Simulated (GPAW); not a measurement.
# 1T-SbTeI monolayer: work function by functional and basis, part 2 of 2

How far do functional and basis move the work function of 1T-SbTeI monolayer? Where a layer proves gapped, the work function hangs on where the smearing puts the Fermi level, and the band edges take its place.

GPAW 26.7.0; GPAW, PAW setups; layer in a repeated cell with vacuum, relaxation of atoms and in-plane cell (the session's first sound run).

So far, upper work function (eV): step 3 (the slab's potential, PBE, GPAW) 4.60; step 4 (self-consistent run: xc = "RPBE") 4.48; step 5 (self-consistent run: xc = "revPBE") 4.49; step 6 (OptPBE vdW: xc = "optPBE-vdW", GPAW, PAW setups, GPAW) 4.79; step 7 (self-consistent run: xc = "vdW-DF2", GPAW, PAW setups, GPAW) 4.93.

## Step 8: Self-consistent run: xc = "LDA"

Level of this step: GPAW, PAW setups; slab in vacuum (GPAW).

The same geometry under LDA, to see how far the functional moves the levels against the vacuum.

run.py

```python
import json
import numpy as np
from ase import Atoms
from gpaw import GPAW, PW

slab = Atoms(
    ['I', 'Sb', 'Te'],
    positions=[
        [2.15786, 1.24584, 7.00000],
        [-0.00000, 0.00000, 9.03259],
        [-0.00000, 2.49168, 10.70519]],
    cell=[[4.31572, -0.0, 0.0], [-2.15785, 3.73752, 0.0], [0.0, 0.0, 17.7052]],
    pbc=[True, True, False])

slab.calc = GPAW(mode=PW(400), xc='LDA', kpts={'size': (9, 9, 1), 'gamma': True},
                 occupations={'name': 'fermi-dirac', 'width': 0.05}, nbands='160%',
                 convergence={'density': 1e-05}, maxiter=200,
                 poissonsolver={'dipolelayer': 'xy'},
                 symmetry={'tolerance': 1e-3}, txt='slab.txt')
result = {}
energy = slab.get_potential_energy()
fermi = slab.calc.get_fermi_level()
v = slab.calc.get_electrostatic_potential().mean((0, 1)) - fermi
n = slab.calc.get_pseudo_density().mean((0, 1))
L = slab.cell[2, 2]
z = np.arange(len(v)) * L / len(v)
low, high = slab.positions[:, 2].min(), slab.positions[:, 2].max()
below, above = np.interp([low - 4.8, high + 4.8], z, v)
slopes = [np.interp(x, z, np.gradient(v, z)) for x in (low - 4.8, high + 4.8)]
eps = np.array([[slab.calc.get_eigenvalues(k, s) for k in range(len(slab.calc.get_ibz_k_points()))]
                for s in range(slab.calc.get_number_of_spins())]) - fermi
top, bottom = eps[eps < 0].max(), eps[eps > 0].min()
dipole = slab.get_dipole_moment()[2]
print(f'energy {energy:.4f} eV, Fermi level {fermi:.4f} eV, dipole {dipole:.5f} e A')
print(f'potential 4.8 A off the faces, from the Fermi level: lower {below:.4f} eV, upper {above:.4f} eV')
print(f'slope of the potential there: lower {slopes[0]:.5f}, upper {slopes[1]:.5f} eV/A')
print(f'nearest levels on the mesh: {top:.4f} and {bottom:.4f} eV')
print('magnetic moment', round(slab.get_magnetic_moment(), 3))
result.update(energy=energy, fermi=fermi, dipole=dipole, below=below, above=above, slopes=slopes, edges=[top, bottom],
              z=z.tolist(), v=v.tolist(), n=n.tolist(), positions=slab.positions.tolist(),
              forces=slab.get_forces(apply_constraint=False).tolist(), moments=slab.get_magnetic_moments().tolist())
json.dump(result, open('result.json', 'w'))
```

Run with:

```console
> OMP_NUM_THREADS=1 OPENBLAS_NUM_THREADS=1 python run.py
```

The program printed:

```text
energy -11.2517 eV, Fermi level -1.4474 eV, dipole 0.04005 e A
potential 4.8 A off the faces, from the Fermi level: lower 5.3423 eV, upper 4.8922 eV
slope of the potential there: lower -0.00013, upper 0.00022 eV/A
nearest levels on the mesh: -0.6024 and 0.5004 eV
magnetic moment 0.0
```

The job ended after 15 s (1 thread of Intel Xeon at 2.60GHz (Ice Lake), shared host; peak memory 0.21 GiB).

Numbers from this step:

| Quantity | Value |
| --- | --- |
| dipole along the normal | 0.04005 e·Å |
| levels nearest the Fermi level on the mesh | -0.6024, 0.5004 eV from the Fermi level |
| upper work function | 4.892 eV |
| lower work function | 5.342 eV |
| upper ionisation energy | 5.495 eV |

The highest filled level lies 0.602 eV under the Fermi level, so the ionisation energy from the upper face is 4.892 + 0.602 = 5.495 eV, against 5.240 eV in the base run.

## Step 9: Real-space grid: mode = "fd"

A real-space grid is a second complete basis, so it checks the plane-wave result.

run.py: that of step 8 with these lines changed.

```diff
@@ -3,3 +3,3 @@
 from ase import Atoms
-from gpaw import GPAW, PW
+from gpaw import GPAW
 
@@ -14,3 +14,3 @@
 
-slab.calc = GPAW(mode=PW(400), xc='LDA', kpts={'size': (9, 9, 1), 'gamma': True},
+slab.calc = GPAW(mode='fd', h=0.18, xc='PBE', kpts={'size': (9, 9, 1), 'gamma': True},
                  occupations={'name': 'fermi-dirac', 'width': 0.05}, nbands='160%',
```

The program printed:

```text
energy -9.8640 eV, Fermi level -4.8257 eV, dipole 0.04042 e A
potential 4.8 A off the faces, from the Fermi level: lower 5.0518 eV, upper 4.5995 eV
slope of the potential there: lower -0.00010, upper 0.00021 eV/A
nearest levels on the mesh: -0.6407 and 0.5382 eV
magnetic moment 0.0
```

The job ended after 89 s (1 thread; peak memory 0.48 GiB).

This step gave:

* dipole along the normal: 0.04042 e·Å
* levels nearest the Fermi level on the mesh: -0.6407, 0.5382 eV from the Fermi level
* upper work function: 4.599 eV
* lower work function: 5.052 eV
* upper ionisation energy: 5.240 eV

The highest filled level lies 0.641 eV under the Fermi level, so the ionisation energy from the upper face is 4.599 + 0.641 = 5.240 eV, against 5.240 eV in the base run.

## Step 10: Atomic orbitals: mode = "lcao"

Atom-centred orbitals end a few angstrom from the surface, which tests how much the density's tail matters.

run.py: that of step 9 with these lines changed.

```diff
@@ -14,4 +14,4 @@
 
-slab.calc = GPAW(mode='fd', h=0.18, xc='PBE', kpts={'size': (9, 9, 1), 'gamma': True},
-                 occupations={'name': 'fermi-dirac', 'width': 0.05}, nbands='160%',
+slab.calc = GPAW(mode='lcao', basis='dzp', h=0.18, xc='PBE', kpts={'size': (9, 9, 1), 'gamma': True},
+                 occupations={'name': 'fermi-dirac', 'width': 0.05}, nbands='120%',
                  convergence={'density': 1e-05}, maxiter=200,
```

The program printed:

```text
energy -8.7583 eV, Fermi level -4.6173 eV, dipole 0.03642 e A
potential 4.8 A off the faces, from the Fermi level: lower 4.8210 eV, upper 4.4136 eV
slope of the potential there: lower -0.00000, upper -0.00000 eV/A
nearest levels on the mesh: -0.6655 and 0.5584 eV
magnetic moment 0.0
```

Elapsed: 24 s, on 1 thread; peak memory 0.28 GiB.

Numbers from this step:

```
dipole along the normal                    : 0.03642 e·Å
levels nearest the Fermi level on the mesh : -0.6655, 0.5584 eV from the Fermi level
upper work function                        : 4.414 eV
lower work function                        : 4.821 eV
upper ionisation energy                    : 5.079 eV
```

The highest filled level lies 0.666 eV under the Fermi level, so the ionisation energy from the upper face is 4.414 + 0.666 = 5.079 eV, against 5.240 eV in the base run.

## Step 11: All levels side by side

Times are for 1 thread of Intel Xeon at 2.60GHz (Ice Lake), shared host. The series side by side:

```tsv
no.	run	upper ionisation energy (eV)	time	memory (GiB)
1	pw	5.240	17 s	0.22
2	RPBE	5.147	16 s	0.22
3	revPBE	5.148	17 s	0.22
4	optPBE vdW	5.449	28 s	0.39
5	vdW DF2	5.587	30 s	0.39
6	LDA	5.495	15 s	0.21
7	fd	5.240	89 s	0.48
8	lcao	5.079	24 s	0.28
```

## Step 12: Side by side

Results and costs are gathered.

This step: comparison of work functions, dipole and cost (GPAW 26.7.0).

Ladder, by row:

```tsv
step	code	work function, upper (eV)	work function, lower (eV)	dipole (e Å)	wall time (s)	peak memory (GiB)	threads
pw	GPAW	4.599	5.052	0.0403	17.14	0.22	1
RPBE	GPAW	4.482	4.943	0.04104	16.48	0.22	1
revPBE	GPAW	4.487	4.945	0.04078	16.58	0.22	1
optPBE-vdW	GPAW	4.79	5.245	0.04055	28.32	0.39	1
vdW-DF2	GPAW	4.93	5.395	0.04138	29.61	0.39	1
LDA	GPAW	4.892	5.342	0.04005	15.06	0.21	1
fd	GPAW	4.599	5.052	0.04042	88.73	0.48	1
lcao	GPAW	4.414	4.821	0.03642	24.04	0.28	1
```

## Step 13: What came out

| Quantity | Value |
| --- | --- |
| work function, upper and lower face (Fermi level placed in the gap by the smearing) | 4.599 and 5.052 eV |
| ionisation energy from the upper face (highest filled level on the mesh) | 5.24 eV |
| electron affinity from the upper face (lowest empty Kohn-Sham level on the mesh) | 4.06 eV |
| dipole along the normal | 0.0403 e Å |

**Reading.** With plane waves and PBE the ionisation energy from the upper face is 5.24 eV and the Kohn-Sham electron affinity 4.06 eV. The two faces differ by 0.45 eV, the step that the slab's dipole makes (e p/(ε0 A) gives 0.45 eV), so the dipole layer is needed. The levels nearest the Fermi level on the mesh lie 1.18 eV apart, so the slab is gapped there: the smearing puts the Fermi level inside the gap, and from either face the ionisation energy is the work function plus 0.64 eV. Both are Kohn-Sham levels on the mesh, and semilocal gaps are too small, so the affinity tends to come out too large and the ionisation energy too small. Work functions of a gapped slab move with the place of the Fermi level in the gap; over the runs without a planted fault the highest filled level on the mesh lies 5.08 (lcao) to 5.59 eV (vdW-DF2) under the upper vacuum level. With elements this heavy, spin-orbit coupling can move band edges by tenths of an eV. The relaxation of atoms and cell ran in a fully periodic cell without the dipole layer, so the atoms of this polar layer felt a small spurious field. The layer's cell and atoms come from the relaxation; spin-orbit coupling and temperature are left out.

[Logs are printed without paths, hosts, clocks, repeated set-up lines and the standing remarks that a program may print on its own settings, such as how far it seeks lower states.]

[Hosts, paths, dates, database ids (printed as entryN), source tags and the programs' standing remarks are cut or masked in the printed files.]
